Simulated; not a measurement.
# 1T-HgBr2 monolayer in a perpendicular field, part 2 of 2

What dipole does a perpendicular field induce in the 1T-HgBr2 monolayer, and does the gap follow? A positive field points along +c.

Plane-wave DFT, PBE-D3(BJ), built-in PAW.

So far, gap on the k-mesh (eV): step 2 (relaxation) 2.10.

### Step 3. Single point, field 0

A sawtooth potential applies the field, turning back in the middle of the vacuum. With the dipole correction the typed value is the field outside the slab. The induced dipole is small, so the SCF threshold is tight.

The cell differs from the one that the last finished run ended in (c 36.844 → 21.219 Å).

Contents of input.yaml:

```yaml
crystal:
  lattice:
    - [4.0617280638, 0.0, 0.0]
    - [-2.0308640319, 3.5175596865, 0.0]
    - [0.0, 0.0, 21.2187277923]
  atoms:
    - { symbol: Br, position: [0.6666666667, 0.3333333333, 0.4241536103] }
    - { symbol: Hg, position: [0.0, 0.0, 0.5] }
    - { symbol: Br, position: [0.3333333333, 0.6666666667, 0.5758463897] }
kpoints:
  mp_grid: { grid: [18, 18, 1] }
  band_path:
    path: [[0, 0, 0], [0.5, 0, 0], [0.33333333, 0.33333333, 0], [0, 0, 0]]
    npoints: 16
hamiltonian:
  xc: pbe
  dispersion: d3bj
scf:
  occupations: { method: fermi_dirac, width: 0.02585 }
  convergence: { dr2_threshold: 1.0e-10 }
efield:
  axis: 3
  dipole_correction: true
  ramp_position: 0.97
  ramp_width: 0.06
  amplitude: 0
output:
  dos: { projected: true, e_range: [-6, 5] }
  write_potential: true
  write_density: true
  volumetric_format: npy
  elf: true
```

The run is started by

```
$ dft run input.yaml --threads 2 --pin off --max-ram 3072MiB --backend cpu --events-out ev --progress --plain --runs-dir out
```

Numbers of over 12 decimals in the logs are rounded to 6 here.

The program printed:

```text
[...]
Crystal: 3 atoms, lattice volume = 303.160 Å³
Basis set: ecut = 420 eV, 5915 PW (Γ)
Bands: 21, of which v1, the nominal top of the filled ones, is band 17 counted from 1 (16 counted from 0)
Symmetry: 6 space group operations
k-points: 37 of 324 (time reversal used)
[...]
SCF iter   1: F=—  HF=-19381.700013 eV  |F-HF|=—  |Δ(HF+E_count)|=         —  Δρ=7.90e-4  dr2=5.18e-3  ethr=1.77e-3  p=0.000 e·Å  D=8.37e-15 V/Å  ΔV_dip=-0.00 eV  dr2_dipole=8.88e-10  V_vac-E_F(+/−)=5.80/5.80 eV  ⟨swp⟩=13.0  Hψ=5562  notcnv=0
efield: sawtooth ramp at fractional position 0.9700 (set: `efield.ramp_position`, or a place that a band, a saddle search or an elastic batch's reference lends), width 0.0600; the density the first Hamiltonian is built on has a dipole p = 0.000 e·Å; the dipole correction subtracts the counter field D = 8.37e-15 V/Å, which shifts the + side's vacuum level by -0.00 eV against the − side's; the planar-averaged density in the ramp window peaks in size at 2.7e-6 e/Å³
[...]
SCF iter   2: F=—  HF=-19381.701722 eV  |F-HF|=—  |Δ(HF+E_count)|=   1.71e-3  Δρ=3.69e-4  dr2=3.63e-4  ethr=1.52e-5  p=0.000 e·Å  D=8.29e-6 V/Å  ΔV_dip=-0.00 eV  dr2_dipole=2.91e-9  V_vac-E_F(+/−)=5.84/5.84 eV  ⟨swp⟩=3.1  Hψ=2073  notcnv=0
[...]
SCF iter   9: F=-19381.702027 eV  HF=-19381.702027 eV  |F-HF|=9.09e-11  |Δ(HF+E_count)|=   1.78e-9  Δρ=1.32e-7  dr2=4.35e-11  ethr=1.00e-12  p=-0.000 e·Å  D=-6.52e-8 V/Å  ΔV_dip=0.00 eV  dr2_dipole=5.21e-13  V_vac-E_F(+/−)=5.84/5.84 eV  ⟨swp⟩=6.1  Hψ=2552  notcnv=0
SCF 1 converged in 9 iterations: F = -19381.702027 eV  dr2 = 4.35e-11
[...]
NSCF: frozen V_eff on 49 k-points
efield: sawtooth ramp at fractional position 0.9700 (kept from the solve that this one continues, or follows in the run), width 0.0600; the density the first Hamiltonian is built on has a dipole p = -0.000 e·Å; the dipole correction subtracts the counter field D = -6.52e-8 V/Å, which shifts the + side's vacuum level by +0.00 eV against the − side's; the planar-averaged density in the ramp window peaks in size at 2.7e-6 e/Å³
[...]
SCF converged after 9 iterations
Free energy (F): -19381.702027 eV
[...]
Internal energy: -19381.702027 eV  (E = F + TS)
E sigma→0 (E₀):  -19381.702027 eV
Fermi energy:    -2.434671 eV
Dipole field:    D = 0.000001 V/Å  (p = 0.000001 e·Å, saw-weighted, corrected)
Work function:   Φ+ = 5.8443 eV   Φ− = 5.8443 eV
Levels:          The Fermi level and band energies are counted from a zero that moves with the ramp; work functions are not
[...]
--- Band table (eV; the first three rows and the last of 37) ---
  k-point 0: bands = [... 13 lower, -4.2585, -4.2585, -3.5131, -3.5131, -1.4097, 1.5532, 3.0675, 3.1162]
  k-point 1: bands = [... 13 lower, -4.3379, -4.2769, -3.5991, -3.5240, -1.3276, 1.6747, 3.0681, 3.1489]
  k-point 2: bands = [... 13 lower, -4.5037, -4.3331, -3.8202, -3.5514, -1.1300, 1.9897, 3.0395, 3.2467]
  k-point 36: bands = [... 13 lower, -5.6541, -5.5374, -3.9622, -3.9622, -0.6901, 3.5779, 3.5779, 5.1299]
```

The job ended after 15 s (2 threads of Arm Neoverse V2, shared host; peak memory 0.62 GiB; 29 s of CPU time).

Numbers from this step:

- dipole along the normal: 1.21e-6 e·Å
- gap along the path: 2.103 eV
- smallest direct gap along the path: 2.103 eV
- ionisation energy, upper face: 6.923 eV
- electron affinity, upper face: 4.819 eV
- gap, the smaller of path and mesh: 2.103 eV

Running mean over a fixed 2.5 Å (it still follows the layers) of the planar mean; the ramp of the sawtooth is left out. The electron's electrostatic potential energy less the Fermi level by z:

```csv
z (Å),electron's electrostatic potential energy less the Fermi level (eV)
3.0,5.84
3.5,5.84
4.0,5.84
4.5,5.84
5.0,5.84
5.5,5.84
6.0,5.82
6.5,5.75
7.0,5.37
7.5,3.81
8.0,1.33
8.5,-0.636
9.0,-2.44
9.5,-4.49
10.0,-5.12
10.5,-4.37
11.0,-4.79
11.5,-5.06
12.0,-3.38
12.5,-1.35
13.0,0.348
13.5,2.74
14.0,4.89
14.5,5.65
15.0,5.80
15.5,5.84
16.0,5.84
16.5,5.84
17.0,5.84
17.5,5.84
18.0,5.84
```

The density of states has structure finer than the step of the table below, so its rows give means over 0.25 eV, whole bins alone (the curve runs from -6 to 3.02 eV). Peaks (eV: height): -4.900: 18.5, -2.690: 9.92, -2.060: 7.69, -1.560: 10.1, -1.370: 17.0, -1.230: 9.60, 1.640: 8.46.

Density of states against energy, zero at the Fermi level of the run, which the smearing sets inside the gap; means over each step:

```csv
energy (eV),density of states (states/eV a cell)
-5.25,0
-5.00,5.35
-4.75,2.37
-4.50,0.396
-4.25,0
-4.00,0.0368
-3.75,1.49
-3.50,2.09
-3.25,1.98
-3.00,2.75
-2.75,5.51
-2.50,4.32
-2.25,3.15
-2.00,2.78
-1.75,1.19
-1.50,8.35
-1.25,6.21
-1.00,0.373
-0.75,0
-0.50,0
-0.25,0
0.00,0
0.25,0
0.50,0
0.75,0
1.00,0.0923
1.25,0.954
1.50,3.30
1.75,3.43
2.00,0
```

Projected DOS per atom over height of the atomic layer and energy from the Fermi level. Layers: Br Hg Br from below.

Ten even steps from '0' (0.00 states/eV) to '9' (2.90 states/eV), each cell a mean:
```
000
000
000
373
000
000
000
000
000
000
929
515
505
707
505
303
202
000
010
363
000
000
```
Columns: height of the atomic layer (Å) from 9 to 12.2; rows upwards: energy from the Fermi level (eV) from -5.96 to 2.95.

The electronic bands at the labelled points (eV, zero at the Fermi level of the run, which the smearing sets inside the gap):

```csv
point,band 14,band 15,band 16,band 17,band 18,band 19,band 20,band 21
Γ,-1.82,-1.82,-1.08,-1.08,1.02,3.99,5.50,5.55
halfway,-2.30,-2.19,-1.67,-1.19,1.65,4.80,5.95,6.18
M,-2.70,-2.62,-1.37,-1.21,1.27,4.71,6.69,7.15
halfway,-2.92,-2.75,-1.49,-1.39,1.56,5.34,6.50,7.01
K,-3.22,-3.10,-1.53,-1.53,1.74,6.01,6.01,7.56
halfway,-2.74,-2.16,-1.50,-1.45,1.75,5.38,5.66,6.42
Γ,-1.82,-1.82,-1.08,-1.08,1.02,3.99,5.50,5.55
```

Electrostatic potential energy in the ca plane at fractional y = 0.000, with atoms of Hg within 0.2 Å of it. With pseudopotentials it is smooth inside the atoms' cores, unlike the true potential.

Values in eV, 6 rows by 16 columns, each cell a mean:
```
  3   3   3   3   3   3   3  -1 -30 -30  -1   3   3   3   3   3
  3   3   3   3   3   3   2   0  -7  -7   0   2   3   3   3   3
  3   3   3   3   3   3   1  -1   1   1  -1   1   3   3   3   3
  3   3   3   3   3   3   2  -1   0   0  -1   2   3   3   3   3
  3   3   3   3   3   3   3   0 -14 -14   0   3   3   3   3   3
  3   3   3   3   3   3   3  -1 -32 -32  -1   3   3   3   3   3
```
Columns run along c (16.0 Å, from fractional 0.09 to 0.84 of the cell; values clipped at the 3rd and 97th percentile), rows up along a (4.1 Å). Atoms in or near the plane, at fractional coordinates: Hg at (0.50, 0.00).

Valence density in the ca plane at fractional y = 0.000, with atoms of Hg within 0.2 Å of it. It is the smooth field of the valence electrons, not physical close to the nuclei.

Ten steps, logarithmic in the rise over the least value, from '0' (0 e/Å³) to '9' (15 e/Å³), each cell a mean:
```
00000000000000000000025899731000000000000000
00000000000000000000013677521000000000000000
00000000000000000000112333211100000000000000
00000000000000000011111111111110000000000000
00000000000000000012221100112211000000000000
00000000000000000012221100112211000000000000
00000000000000000011211111111111000000000000
00000000000000000001111222111110000000000000
00000000000000000000112455321000000000000000
00000000000000000000024788631000000000000000
00000000000000000000126899741000000000000000
```
Columns run along c (16.0 Å, from fractional 0.09 to 0.84 of the cell), rows up along a (4.1 Å). Atoms in or near the plane, at fractional coordinates: Hg at (0.50, 0.00).

ELF in the ca plane at fractional y = 0.000, with atoms of Hg within 0.2 Å of it. It is the smooth field of the valence electrons, not physical close to the nuclei.

Ten even steps from '0' (0.00) to '9' (0.77), each cell a mean:
```
00000000000000000000135687642000000000000000
00000000000000000001123566521110000000000000
00000000000000001234322343223443100000000000
00000000000000013578752121246876420000000000
00000000000000024799985101379998631000000000
00000000000000125799985201379998631000000000
00000000000000024689873111258987531000000000
00000000000000002456532222224664310000000000
00000000000000000112223455322221000000000000
00000000000000000000124676531100000000000000
00000000000000000000135798642100000000000000
```
Columns run along c (16.0 Å, from fractional 0.09 to 0.84 of the cell), rows up along a (4.1 Å). Atoms in or near the plane, at fractional coordinates: Hg at (0.50, 0.00).

The gap is 2.10 eV, with the valence edge 6.92 eV and the conduction edge 4.82 eV under the upper vacuum level. Spin-orbit coupling, left out in this run, matters for the bands of elements this heavy.

### Step 4. Single point, field 0.1 V/Å

input.yaml: that of step 3 with these lines changed.

```diff
@@ -25,5 +25,4 @@
   ramp_width: 0.06
-  amplitude: 0
+  amplitude: 0.1
 output:
-  dos: { projected: true, e_range: [-6, 5] }
   write_potential: true
@@ -31,2 +30 @@
   volumetric_format: npy
-  elf: true
```

The program printed:

```text
[...]
Crystal: 3 atoms, lattice volume = 303.160 Å³
Basis set: ecut = 420 eV, 5915 PW (Γ)
Bands: 21, of which v1, the nominal top of the filled ones, is band 17 counted from 1 (16 counted from 0)
Symmetry: 6 space group operations
k-points: 37 of 324 (time reversal used)
[...]
--- Band table (eV; the first three rows and the last of 37) ---
  k-point 0: bands = [... 13 lower, -4.2592, -4.2592, -3.5131, -3.5131, -1.4102, 1.5515, 2.8018, 3.3418]
  k-point 1: bands = [... 13 lower, -4.3386, -4.2777, -3.5991, -3.5240, -1.3282, 1.6727, 2.8247, 3.3537]
  k-point 2: bands = [... 13 lower, -4.5034, -4.3339, -3.8201, -3.5514, -1.1306, 1.9865, 2.8763, 3.3515]
  k-point 36: bands = [... 13 lower, -5.6532, -5.5378, -3.9683, -3.9565, -0.6905, 3.5751, 3.5785, 5.1273]
[key lines of the parts left out:]
SCF converged after 11 iterations
Free energy (F): -19381.703928 eV
Fermi energy:    -2.434985 eV
Dipole field:    D = 0.022689 V/Å  (p = 0.038012 e·Å, saw-weighted, corrected)
```

The job ended after 15 s (2 threads; peak memory 0.6 GiB; 29 s of CPU time).

The dipole is 0.0380 e·Å, and the gap 2.103 eV.

### Step 5. Single point, field -0.1 V/Å

input.yaml: that of step 4 with these lines changed.

```diff
@@ -25,3 +25,3 @@
   ramp_width: 0.06
-  amplitude: 0.1
+  amplitude: -0.1
 output:
```

The program printed:

```text
[...]
Crystal: 3 atoms, lattice volume = 303.160 Å³
Basis set: ecut = 420 eV, 5915 PW (Γ)
Bands: 21, of which v1, the nominal top of the filled ones, is band 17 counted from 1 (16 counted from 0)
Symmetry: 6 space group operations
k-points: 37 of 324 (time reversal used)
[...]
--- Band table (eV; the first three rows and the last of 37) ---
  k-point 0: bands = [... 13 lower, -4.2592, -4.2592, -3.5131, -3.5131, -1.4102, 1.5515, 2.8018, 3.3418]
  k-point 1: bands = [... 13 lower, -4.3386, -4.2777, -3.5991, -3.5240, -1.3282, 1.6727, 2.8247, 3.3537]
  k-point 2: bands = [... 13 lower, -4.5034, -4.3339, -3.8201, -3.5514, -1.1306, 1.9865, 2.8763, 3.3515]
  k-point 36: bands = [... 13 lower, -5.6532, -5.5378, -3.9683, -3.9565, -0.6905, 3.5751, 3.5786, 5.1273]
[key lines of the parts left out:]
SCF converged after 11 iterations
Free energy (F): -19381.703928 eV
Fermi energy:    -2.434984 eV
Dipole field:    D = -0.022689 V/Å  (p = -0.038013 e·Å, saw-weighted, corrected)
```

Elapsed: 15 s, on 2 threads; peak memory 0.6 GiB.

The dipole is -0.0380 e·Å, and the gap 2.103 eV.

### Step 6. Response, atoms held

This step: plane-wave DFT, PBE-D3(BJ), built-in PAW; response to a field along the normal, atoms held.

The dipoles give the slope, and the difference of two potentials shows where the field is screened.

This step gave:

| Item | Value |
| --- | --- |
| equivalent conductor thickness p/(ε₀AE) | 4.814 Å |
| distance between the outer atoms | 3.219 Å |

The dipole of the cell by applied field:

```csv
applied field (V/Å),dipole of the cell (e·Å)
-0.1000,-0.0380
0.0000,1.2e-6
0.1000,0.0380
```

Local field over the applied field, running mean. From the potentials at -0.1 and 0.1 V/Å; running mean over 2.5 Å. Table of local field over applied field by z:

```csv
z (Å),local field over applied field
4.5,0.999
5.0,0.998
5.5,0.992
6.0,0.977
6.5,0.934
7.0,0.841
7.5,0.697
8.0,0.530
8.5,0.362
9.0,0.225
9.5,0.149
10.0,0.121
10.5,0.110
11.0,0.115
11.5,0.133
12.0,0.184
12.5,0.296
13.0,0.455
13.5,0.625
14.0,0.784
14.5,0.901
15.0,0.963
15.5,0.987
16.0,0.996
16.5,0.999
17.0,1.000
```

Electrons, planar mean, per unit field. Table of induced electron density by z:

```csv
z (Å),induced electron density (e/Å³ per V/Å)
4.5,2.4e-6
5.0,8.7e-6
5.5,3.1e-5
6.0,1.0e-4
6.5,3.1e-4
7.0,8.8e-4
7.5,0.00212
8.0,0.00342
8.5,0.00219
9.0,9.3e-4
9.5,1.9e-4
10.0,-6.4e-4
10.5,-3.1e-4
11.0,6.6e-4
11.5,3.4e-4
12.0,-6.9e-4
12.5,-0.00144
13.0,-0.00325
13.5,-0.00282
14.0,-0.00132
14.5,-5.0e-4
15.0,-1.7e-4
15.5,-5.2e-5
16.0,-1.5e-5
16.5,-4.2e-6
17.0,-1.2e-6
```

The smaller of the gaps on the path and on the k-mesh, counted as 0 under 0.03 eV. The gap stays at 2.10 eV for applied field from -0.1 to 0.1 V/Å.

By hand: between -0.1 and 0.1 V/Å the dipole changes by 0.07602 e·Å, a slope of 0.3801 e·Å²/V. A perfect conductor of thickness t has p = ε₀AEt, so t = 180.95 × 0.3801 / 14.287 = 4.81 Å (e/ε₀ = 180.95 V·Å, A in Å²).

The induced dipole is that of a conductor 4.81 Å thick.

### Step 7. Outcome

```
gap without field                          : 2.10 eV
ionisation energy, upper face              : 6.92 eV
electron affinity, upper face              : 4.82 eV
equivalent conductor thickness, atoms held : 4.81 Å
```

**Reading.** The induced dipole equals that of a perfect conductor 4.81 Å thick, while the outer atoms lie 3.22 Å apart; an out-of-plane ε follows only once a thickness t is chosen, by 1 − 1/ε = 4.81 Å / t. The gap stays within 0.01 eV of 2.10 eV over the fields run, up to 0.1 V/Å in size. Semilocal functionals give gaps that are too small, and excitons are not included. Spin-orbit coupling is left out, which matters for the bands of elements this heavy.

[Logs are printed without paths, hosts, clocks, repeated set-up lines and the standing remarks that a program may print on its own settings, such as how far it seeks lower states.]

[Hosts, paths, dates, database ids (printed as entryN), source tags and the programs' standing remarks are cut or masked in the printed files.]

[Maps of the electrostatic potential energy from the program leave out the sawtooth potential of an applied field or a dipole correction, so their vacuum need not be flat; planar profiles and work functions include it.]
